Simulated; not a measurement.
# Simulated STM of 1T-SnSSe, 2 layers, AB

Aim: Tersoff-Hamann images and vacuum spectra of 1T-SnSSe, 2 layers, AB.

Method: plane-wave DFT, r2SCAN-D4, built-in PAW, in the first sound run; inputs show where later runs differ.

**1. Starting point**

The cell holds 6 atoms: 2 Se, 2 Sn and 2 S. Cell: a = 3.785 Å, b = 3.785 Å, c = 45.246 Å, α = 90.0°, β = 90.0°, γ = 120.0°. Vacuum lies along c.

Coordinates:

```cif
data_structure
_symmetry_space_group_name_H-M 'P 1'
_symmetry_Int_Tables_number 1
_cell_length_a 3.7850
_cell_length_b 3.7850
_cell_length_c 45.2457
_cell_angle_alpha 90.000
_cell_angle_beta 90.000
_cell_angle_gamma 120.000
_cell_volume 561.36
loop_
_atom_site_label
_atom_site_type_symbol
_atom_site_fract_x
_atom_site_fract_y
_atom_site_fract_z
_atom_site_occupancy
Se1 Se 0.66667 0.33333 0.42103 1
Sn2 Sn 0.00000 0.00000 0.44653 1
S3 S 0.33333 0.66667 0.46630 1
Se4 Se 0.00000 0.00000 0.53370 1
Sn5 Sn 0.33333 0.66667 0.55920 1
S6 S 0.66667 0.33333 0.57897 1
```

**2. Relaxation**

The starting cell is a guess, so the in-plane lattice and the atoms are relaxed first, with the slab cut off from its images along the normal.

input.yaml

```yaml
crystal:
  lattice:
    - [3.785, 0.0, 0.0]
    - [-1.8925, 3.2779061533, 0.0]
    - [0.0, 0.0, 45.245742039]
  atoms:
    - { symbol: Se, position: [0.6666666667, 0.3333333333, 0.4210340939] }
    - { symbol: Sn, position: [0.0, 0.0, 0.446526964] }
    - { symbol: S, position: [0.3333333333, 0.6666666667, 0.466295171] }
    - { symbol: Se, position: [0.0, 0.0, 0.533704829] }
    - { symbol: Sn, position: [0.3333333333, 0.6666666667, 0.5591976993] }
    - { symbol: S, position: [0.6666666667, 0.3333333333, 0.5789659061] }
  periodic: [true, true, false]
kpoints:
  mp_grid: { grid: [8, 8, 1] }
hamiltonian:
  xc: r2scan
  dispersion: d4
scf:
  occupations: { method: fermi_dirac, width: 0.05 }
  convergence: { dr2_threshold: 1.0e-09 }
relax:
  f_tol: 0.015
  max_steps: 90
  cell: {}
output:
  write_potential: true
  write_density: true
  volumetric_format: npy
```

The run is started by

```bash
dft run input.yaml --threads 4 --pin off --max-ram 6144MiB --backend cpu --events-out ev --progress --plain --runs-dir out
```

Numbers of over 12 decimals in the logs are rounded to 6 here.

The program printed:

```text
Warning: relax.cell: scf.convergence.dr2_threshold = 1e-9 eV is looser than the 2.04097967491e-10 eV advised for a relaxation that steers and ends on the stress (1e-10 eV for each atom of the cell: 6, times the square of relax.cell.stress_2d_tol = 0.05 N/m over 17.1 Å (the atoms' height at the walk's start and 5 Å past either face), 2.916e-2 GPa, over a crystal's default 0.05). What an SCF threshold leaves in a stress goes as its square root, and in the free energy as the threshold itself, and one threshold admits the most on a small cell: [figures from the program's tests cut] Set scf.convergence.dr2_threshold to 2.04097967491e-10 eV or tighter. [rest of the remark cut]
Engine: dft, x86_64-unknown-linux-gnu
Pseudopotentials: kind: paw
Pseudopotential: Se, paw, valence charge 16, recommended cutoff 500 eV (meta_gga), Se.paw
Pseudopotential: Sn, paw, valence charge 14, recommended cutoff 500 eV (meta_gga), Sn.paw
Pseudopotential: S, paw, valence charge 6, recommended cutoff 500 eV (meta_gga), S.paw
Functional definition: r2SCAN
  parameter k0 = 0.174
  parameter k1 = 0.065
  parameter a1 = 4.9479
  exchange = r2scan_x(k0 = k0, k1 = k1, a1 = a1)
  correlation = r2scan_c
Crystal: 6 atoms, lattice volume = 561.358 Å³
Basis set: ecut = 500 eV, 14037 PW (Γ), exchange–correlation on 120×120×1440 points (64 copies of the dense FFT grid, shifted against one another)
Bands: 44, of which v1, the nominal top of the filled ones, is band 36 counted from 1 (35 counted from 0)
Symmetry: 6 space group operations
Space group: P3m1 (ITA 156), of the structure as read, at distance tolerance 8.2e-5 Å
k-points: 10 of 64 (time reversal used)
Non-local potential: Se, projectors of the file, l = 0: 2, l = 1: 2, l = 2: 3, l = 3: 1
Non-local potential: Sn, projectors of the file, l = 0: 2, l = 1: 2, l = 2: 2, l = 3: 2
Non-local potential: S, projectors of the file, l = 0: 2, l = 1: 2, l = 2: 2
PAW form: soft (Blöchl's): semilocal exchange-correlation on the pseudo side does not see the compensation charge
PAW frozen core: Se, regenerated for the run's functional (the file was generated under x = pbe(κ = 0.804, μ = 0.219515), c = pbe(β = 0.066725))
PAW frozen core: Sn, regenerated for the run's functional (the file was generated under x = pbe(κ = 0.804, μ = 0.219515), c = pbe(β = 0.066725))
PAW frozen core: S, regenerated for the run's functional (the file was generated under x = pbe(κ = 0.804, μ = 0.219515), c = pbe(β = 0.066725))
PAW one-centre angular grid: Se, 590 points (default); XC on 160 Gauss nodes
PAW one-centre angular grid: Sn, 590 points (default); XC on 249 of its mesh's 2787 points in the sphere
PAW one-centre angular grid: S, 302 points (default); XC on 160 Gauss nodes
Initial density: superposition of atomic densities (neutral atoms: chi_scale 0, normalization atom), corrected by the library's trained network
Initial wavefunctions: pseudopotential atomic-orbital guess
Functional: x = r2scan, c = r2scan; τ floored in thin density (d = 2e-4 eV/Å³)
SCF iter   1: F=—  HF=-24843.158427 eV  |F-HF|=—  |Δ(HF+E_count)|=         —  Δρ=3.59e-3  dr2=7.17e-2  dr2_τ=7.43e-2  ethr=1.77e-3  ⟨swp⟩=16.8  Hψ=3083  notcnv=0  defer=11
preconditioner: auto → Resta (q_TF=auto, 1.937 Å⁻¹)  ε∞=1.4  [insulator: Δε(μ)=1.530 eV  Ē_g=17.585 eV  σ=0.050 eV  W_gap=1.00  n_scr=56 (ndim 8)  ℏωp=11.3 eV  f_vac=0.760  D(μ)=0.00/eV (n_scr^D=0)  ε∞_Penn≈1.4  vacuum switching on, ρ_ref=2.2e-2 e/Å³]
SCF iter   2: F=—  HF=-24843.300405 eV  |F-HF|=—  |Δ(HF+E_count)|=   1.42e-1  Δρ=1.95e-3  dr2=4.40e-2  dr2_τ=5.54e-4  ethr=9.96e-5  ⟨swp⟩=5.3  Hψ=1343  notcnv=0  defer=34
SCF iter   3: F=—  HF=-24843.301031 eV  |F-HF|=—  |Δ(HF+E_count)|=   6.26e-4  Δρ=1.27e-3  dr2=3.35e-2  dr2_τ=2.92e-4  ethr=6.11e-5  ⟨swp⟩=4.0  Hψ=816  notcnv=0  defer=34
SCF iter   4: F=—  HF=-24843.297324 eV  |F-HF|=—  |Δ(HF+E_count)|=   3.71e-3  Δρ=3.21e-4  dr2=8.51e-4  dr2_τ=1.52e-5  ethr=4.65e-5  ⟨swp⟩=3.4  Hψ=714  notcnv=0  defer=34
SCF iter   5: F=—  HF=-24843.297444 eV  |F-HF|=—  |Δ(HF+E_count)|=   1.21e-4  Δρ=1.66e-4  dr2=7.64e-4  dr2_τ=8.20e-6  ethr=1.18e-6  ⟨swp⟩=4.1  Hψ=1095  notcnv=0  defer=34
SCF iter   6: F=—  HF=-24843.297372 eV  |F-HF|=—  |Δ(HF+E_count)|=   7.24e-5  Δρ=7.74e-5  dr2=2.07e-5  dr2_τ=6.27e-7  ethr=1.06e-6  ⟨swp⟩=2.5  Hψ=492  notcnv=0  defer=34
SCF iter   7: F=—  HF=-24843.297399 eV  |F-HF|=—  |Δ(HF+E_count)|=   2.69e-5  Δρ=2.55e-5  dr2=2.63e-6  dr2_τ=1.99e-7  ethr=2.87e-8  ⟨swp⟩=3.6  Hψ=901  notcnv=0  defer=34
SCF iter   8: F=—  HF=-24843.297425 eV  |F-HF|=—  |Δ(HF+E_count)|=   2.60e-5  Δρ=6.53e-6  dr2=1.84e-7  dr2_τ=2.35e-8  ethr=3.65e-9  ⟨swp⟩=3.3  Hψ=964  notcnv=0  defer=34
SCF iter   9: F=—  HF=-24843.297425 eV  |F-HF|=—  |Δ(HF+E_count)|=   2.54e-7  Δρ=1.82e-6  dr2=1.53e-8  dr2_τ=7.75e-10  ethr=2.55e-10  ⟨swp⟩=3.0  Hψ=808  notcnv=0  defer=34
SCF iter  10: F=—  HF=-24843.297425 eV  |F-HF|=—  |Δ(HF+E_count)|=   3.46e-8  Δρ=5.86e-7  dr2=2.09e-9  dr2_τ=1.51e-10  ethr=2.13e-11  ⟨swp⟩=3.2  Hψ=970  notcnv=0  defer=34
SCF iter  11: F=-24843.297425 eV  HF=-24843.297425 eV  |F-HF|=5.82e-10  |Δ(HF+E_count)|=   2.58e-9  Δρ=1.79e-7  dr2=3.60e-10  dr2_τ=9.63e-12  ethr=1.39e-12  ⟨swp⟩=13.2  Hψ=3451  notcnv=0
SCF 1 converged in 11 iterations: F = -24843.297425 eV  dr2 = 3.60e-10
  greatest PAW one-centre occupation: 1.000 electrons in one spin orbital (limit 2), on the Se atom at site 0 (counted from 0), in its partial waves of l = 2
relax step   1: F+E_penalty+E_count = -24843.29742492 eV  Δ(F+E_penalty+E_count) = +0.000e0 eV  max|allowed force component| = 5.262e0 eV/Å  Δτ_max = 0.0000 Å  P = +35.641 N/m  Ω = 561.358 Å³  fix = [c, alpha, beta]  reactions: c +0.000 N/m  (11 SCF iters, accepted)
Crystal: 6 atoms, lattice volume = 576.209 Å³
Basis set: ecut = 500 eV, 14439 PW (Γ), exchange–correlation on 120×120×1440 points (64 copies of the dense FFT grid, shifted against one another)
Initial density: handed on by an earlier stage of this run
Initial wavefunctions: those handed on with the density
iter 1 solved again at ethr=3.92e-4 eV; its pass at ethr=3.10e-3 eV (dr2=2.82e-1 eV) is discarded
SCF iter   1: F=—  HF=-24846.659156 eV  |F-HF|=—  |Δ(HF+E_count)|=         —  Δρ=5.60e-3  dr2=2.79e-1  dr2_τ=5.20e-1  ethr=3.92e-4  ⟨swp⟩=3.6  Hψ=3016  notcnv=0
preconditioner: auto → Resta (q_TF=auto, 1.929 Å⁻¹)  ε∞=1.4  [insulator: Δε(μ)=1.221 eV  Ē_g=17.028 eV  σ=0.050 eV  W_gap=1.00  n_scr=56 (ndim 8)  ℏωp=11.2 eV  f_vac=0.754  D(μ)=0.00/eV (n_scr^D=0)  ε∞_Penn≈1.4  vacuum switching on, ρ_ref=2.1e-2 e/Å³]
[...]
relax step   5: F+E_penalty+E_count = -24848.31969208 eV  Δ(F+E_penalty+E_count) = -1.636e-1 eV  max|allowed force component| = 1.625e-1 eV/Å  Δτ_max = 0.2000 Å  P = -1.811 N/m  Ω = 565.910 Å³  energy of the carried Pulay correction = -1.086e-4 eV  fix = [c, alpha, beta]  reactions: c -0.000 N/m  (12 SCF iters, accepted)
[...]
relax step   6: F+E_penalty+E_count = -24848.38374868 eV  Δ(F+E_penalty+E_count) = -6.406e-2 eV  max|allowed force component| = 1.559e-1 eV/Å  Δτ_max = 0.1558 Å  P = -1.217 N/m  Ω = 558.914 Å³  energy of the carried Pulay correction = +5.869e-5 eV  fix = [c, alpha, beta]  reactions: c -0.000 N/m  (12 SCF iters, accepted)
[...]
relax step   7: F+E_penalty+E_count = -24848.39914967 eV  Δ(F+E_penalty+E_count) = -1.540e-2 eV  max|allowed force component| = 4.368e-2 eV/Å  Δτ_max = 0.0595 Å  P = -0.277 N/m  Ω = 552.203 Å³  energy of the carried Pulay correction = +2.211e-4 eV  fix = [c, alpha, beta]  reactions: c -0.000 N/m  (10 SCF iters, accepted)
[...]
relax step   8: F+E_penalty+E_count = -24848.40413483 eV  Δ(F+E_penalty+E_count) = -4.985e-3 eV  max|allowed force component| = 1.556e-2 eV/Å  Δτ_max = 0.0885 Å  P = -0.216 N/m  Ω = 550.575 Å³  energy of the carried Pulay correction = +2.608e-4 eV  fix = [c, alpha, beta]  reactions: c -0.000 N/m  (11 SCF iters, accepted)
[...]
relax step   9: F+E_penalty+E_count = -24848.40437199 eV  Δ(F+E_penalty+E_count) = -2.372e-4 eV  max|allowed force component| = 6.996e-3 eV/Å  Δτ_max = 0.0026 Å  P = -0.006 N/m  Ω = 549.247 Å³  energy of the carried Pulay correction = +2.933e-4 eV  fix = [c, alpha, beta]  reactions: c -0.000 N/m  (9 SCF iters, accepted)
Initial wavefunctions: pseudopotential atomic-orbital guess (no wavefunctions were taken with the density)
iter 1 solved again at ethr=5.49e-7 eV; its pass at ethr=3.10e-3 eV (dr2=3.95e-4 eV) is discarded
SCF iter   1: F=—  HF=-24848.404155 eV  |F-HF|=—  |Δ(HF+E_count)|=         —  Δρ=5.46e-6  dr2=2.23e-8  dr2_τ=6.05e-8  ethr=5.49e-7  ⟨swp⟩=5.3  Hψ=4418  notcnv=0
eigensolver tolerance schedule: the retry pair's looser diagonalisation over-reported the residual by 17692.63 of it (diagonalisation noise at an unbounded share of the residual, at the tolerance the schedule requests for it); recorded, not acted on — ethr = c·dr2/N_el stays at c = 1.0e-1
preconditioner: auto → Resta (q_TF=auto, 1.945 Å⁻¹)  ε∞=1.8  [insulator: Δε(μ)=0.968 eV  Ē_g=10.233 eV  σ=0.050 eV  W_gap=1.00  n_scr=46 (ndim 8)  ℏωp=9.0 eV  f_vac=0.718  D(μ)=0.00/eV (n_scr^D=0)  ε∞_Penn≈1.8  vacuum switching on, ρ_ref=7.6e-3 e/Å³]
SCF iter   2: F=—  HF=-24848.404175 eV  |F-HF|=—  |Δ(HF+E_count)|=   1.97e-5  Δρ=2.87e-6  dr2=1.14e-8  dr2_τ=8.57e-9  ethr=3.10e-11  ⟨swp⟩=6.1  Hψ=1703  notcnv=0
SCF iter   3: F=—  HF=-24848.404175 eV  |F-HF|=—  |Δ(HF+E_count)|=   1.79e-8  Δρ=2.01e-6  dr2=3.13e-9  dr2_τ=3.94e-9  ethr=1.59e-11  ⟨swp⟩=2.2  Hψ=802  notcnv=0
SCF iter   4: F=—  HF=-24848.404175 eV  |F-HF|=—  |Δ(HF+E_count)|=   2.56e-8  Δρ=7.91e-7  dr2=1.94e-8  dr2_τ=4.86e-10  ethr=4.34e-12  ⟨swp⟩=3.0  Hψ=932  notcnv=0  recentre
SCF iter   5: F=-24848.404175 eV  HF=-24848.404175 eV  |F-HF|=3.78e-10  |Δ(HF+E_count)|=  3.64e-10  Δρ=1.96e-7  dr2=1.88e-10  dr2_τ=3.24e-11  ethr=1.39e-12  ⟨swp⟩=13.6  Hψ=3776  notcnv=0
SCF 10 converged in 5 iterations: F = -24848.404175 eV  dr2 = 1.88e-10
relax step  10: F+E_penalty+E_count = -24848.40417495 eV  Δ(F+E_penalty+E_count) = +1.970e-4 eV  max|allowed force component| = 6.958e-3 eV/Å  Δτ_max = 0.0000 Å  P = -0.012 N/m  Ω = 549.247 Å³  fix = [c, alpha, beta]  reactions: c -0.000 N/m  stress off target by 1.24e-2 N/m on what of the cell is left free  SCF on the basis re-selected at this cell (its energy is not comparable with the rows above)  (5 SCF iters)
basis re-selected at this cell: Δ(F+E_penalty+E_count) = +1.970e-4 eV, ΔP = -0.006 N/m vs the last step (what re-selecting the basis moved, of the pressure what is left beyond the Pulay correction that the steps carried, after the strain that the cell walked since its last selection, with what the two solves' SCF thresholds leave and, on support functions, any second-order correction that the steps lacked; it is no m [...]
WARN: The output density's exchange-correlation potential varies sharply where the density is thin. Do not read a vacuum level from v_tot or v_xc, or from such a field of the output density. On a cell that repeats whose density bears no net charge and no dipole along the vacuum's axis use v_es (v_loc + v_h of the components); under efield.dipole_correction with no amplitude use v_es + v_field, which holds any externa [...]
SCF converged after 5 iterations
Free energy (F): -24848.404175 eV
Harris-Foulkes:  -24848.404175 eV  (|F-HF|=3.78e-10)
Internal energy: -24848.404166 eV  (E = F + TS)
E sigma→0 (E₀):  -24848.404170 eV
Entropy (-TS):   -0.000009 eV (-0.002 meV/atom)
Fermi energy:    -5.907019 eV
--- Per-component energies (eV) ---
  E_band       = -2018.058214
  E_kinetic    = 824.256632
  E_local      = -296259.279773  (includes V_loc(G=0)·N_el)
  E_nonlocal   = -1196.185190
  E_hartree    = 147764.183673
  E_xc         = -1124.966075
  E_vxc        = -603.952677  (∫ρ·V_xc dr)
  E_paw        = -13400.210546  (= ΣΔE_a)
  E_vpaw       = -343.450009  (= ΣTr[D̂ρ^β])
  E_aug_tail   = -0.000418  (compensation charges beyond the density's cutoff)
  E_vtau       = 32.185675  (kinetic-family band-sum trace: ∫τ·v_τ [+ j·A + Jᵃ·Aᵃ] dr)
  E_ewald      = 138546.710801
  E_disp       = -0.634835  (pairwise vdW)
  E_core_change = -2.278434  (= ΣΔE_core)
  E_smearing   = -0.000009  (= −TS)
  E_closure    = 0.000000  (closes the sum)
  Σ components = -24848.404175   (vs F -24848.404175, Δ=0.00e0)
--- Forces (eV/Å), atoms counted from 1 ---
  atom   1  Se     0.00000000     0.00000000     0.00395269
  atom   2  Sn     0.00000000     0.00000000    -0.00462134
  atom   3  S      0.00000000    -0.00000000    -0.00002653
  atom   4  Se     0.00000000     0.00000000     0.00695930
  atom   5  Sn     0.00000000     0.00000000    -0.00665824
  atom   6  S     -0.00000000    -0.00000000     0.00040037
  max |Σ_I F_I| component: 6.25e-6 eV/Å
--- 2D stress c σ (N/m, compression-positive) ---
       -0.012383      -0.000000      -0.000000
       -0.000000      -0.012383      -0.000000
       -0.000000      -0.000000      -0.000000
  P = ½ c Tr σ = -0.0124 N/m
--- Band table (eV; the first three rows and the last of 10) ---
  k-point 0: bands = [... 32 lower, -6.6763, -6.6763, -6.4092, -6.4092, -4.5299, -3.8766, -2.8072, -2.4923, ... 4 higher]
  k-point 1: bands = [... 32 lower, -7.2994, -7.0345, -6.7060, -6.4295, -3.9398, -3.5694, -2.1587, -1.8352, ... 4 higher]
  k-point 2: bands = [... 32 lower, -7.7031, -7.0312, -6.8624, -6.5715, -4.2941, -3.9859, -1.8204, -1.3747, ... 4 higher]
  k-point 9: bands = [... 32 lower, -7.7734, -7.5693, -7.3548, -7.1450, -4.2773, -3.9289, -0.8868, -0.6357, ... 4 higher]
  the weakly bound empty levels are not read free of the cell's end (no_gap_told)
--- Relaxed structure (9 steps of the walk, 9 accepted, 1 SCFs on fresh bases) ---
  F+E_penalty+E_count = -24848.40417495 eV   max|allowed force component| = 6.958e-3 eV/Å   (the final SCF, on the basis selected at the relaxed cell)
  cell:  # Å, volume = 549.2471 Å³
    - [3.743947, 3.038524358949066e-18, 0]
    - [-1.871974, 3.242353, 0]
    - [0, 0, 45.245742039]
  atoms:
    - { symbol: Se, position: [0.666667, 0.333333, 0.397893] }
    - { symbol: Sn, position: [-2.9618068847815335e-17, 0, 0.433137] }
    - { symbol: S, position: [0.333333, 0.666667, 0.464977] }
    - { symbol: Se, position: [4.634899900556071e-18, 0, 0.535800] }
    - { symbol: Sn, position: [0.333333, 0.666667, 0.571034] }
    - { symbol: S, position: [0.666667, 0.333333, 0.602883] }
```

It took 91 s on 4 threads of AMD EPYC 9R14 (Zen 4), shared host; peak memory 2.2 GiB; 5.8 min of CPU time.

Step by step:

```csv
step,energy less that of the first step (eV),largest force component (eV/Å),volume (Å³)
1,0.0000,5.2621,561.36
2,-3.3799,3.0967,576.21
3,-4.5091,1.4518,575.10
4,-4.8586,0.4554,571.57
5,-5.0223,0.1625,565.91
6,-5.0863,0.1559,558.91
7,-5.1017,0.0437,552.20
8,-5.1067,0.0156,550.58
9,-5.1069,0.0070,549.25
10*,-5.1067,0.0070,549.25
```

Relaxation steps marked * repeat the geometry before them on a plane-wave basis chosen anew for their cell, so energy and pressure can jump there.

The run keeps the 6 symmetry operations that it works with, so distortions that break them were not tested.

```csv
cell as run,before,after,change
a (Å),3.785,3.744,-1.1 %
b (Å),3.785,3.744,-1.1 %
```

The atoms that moved most (Å, along periodic axes as changes of fractional coordinates times the final cell, across vacuum about the mean position):

```csv
atom,dx,dy,dz,length
S6,0.000,0.000,1.082,1.082
Se1,0.000,0.000,-1.047,1.047
Sn2,0.000,0.000,-0.606,0.606
Sn5,0.000,0.000,0.536,0.536
Se4,0.000,0.000,0.095,0.095
S3,0.000,0.000,-0.060,0.060
```

Final coordinates:

```cif
data_structure
_symmetry_space_group_name_H-M 'P 1'
_symmetry_Int_Tables_number 1
_cell_length_a 3.7439
_cell_length_b 3.7439
_cell_length_c 45.2457
_cell_angle_alpha 90.000
_cell_angle_beta 90.000
_cell_angle_gamma 120.000
_cell_volume 549.25
loop_
_atom_site_label
_atom_site_type_symbol
_atom_site_fract_x
_atom_site_fract_y
_atom_site_fract_z
_atom_site_occupancy
Se1 Se 0.66667 0.33333 0.39789 1
Sn2 Sn 0.00000 0.00000 0.43314 1
S3 S 0.33333 0.66667 0.46498 1
Se4 Se 0.00000 0.00000 0.53580 1
Sn5 Sn 0.33333 0.66667 0.57103 1
S6 S 0.66667 0.33333 0.60288 1
```

The lattice constant a goes from 3.785 to 3.744 Å.

(Part 1 of 3 ends here.)

[Logs are printed without paths, hosts, clocks, repeated set-up lines and the standing remarks that a program may print on its own settings, such as how far it seeks lower states.]

[Hosts, paths, dates, database ids (printed as entryN), source tags and the programs' standing remarks are cut or masked in the printed files.]
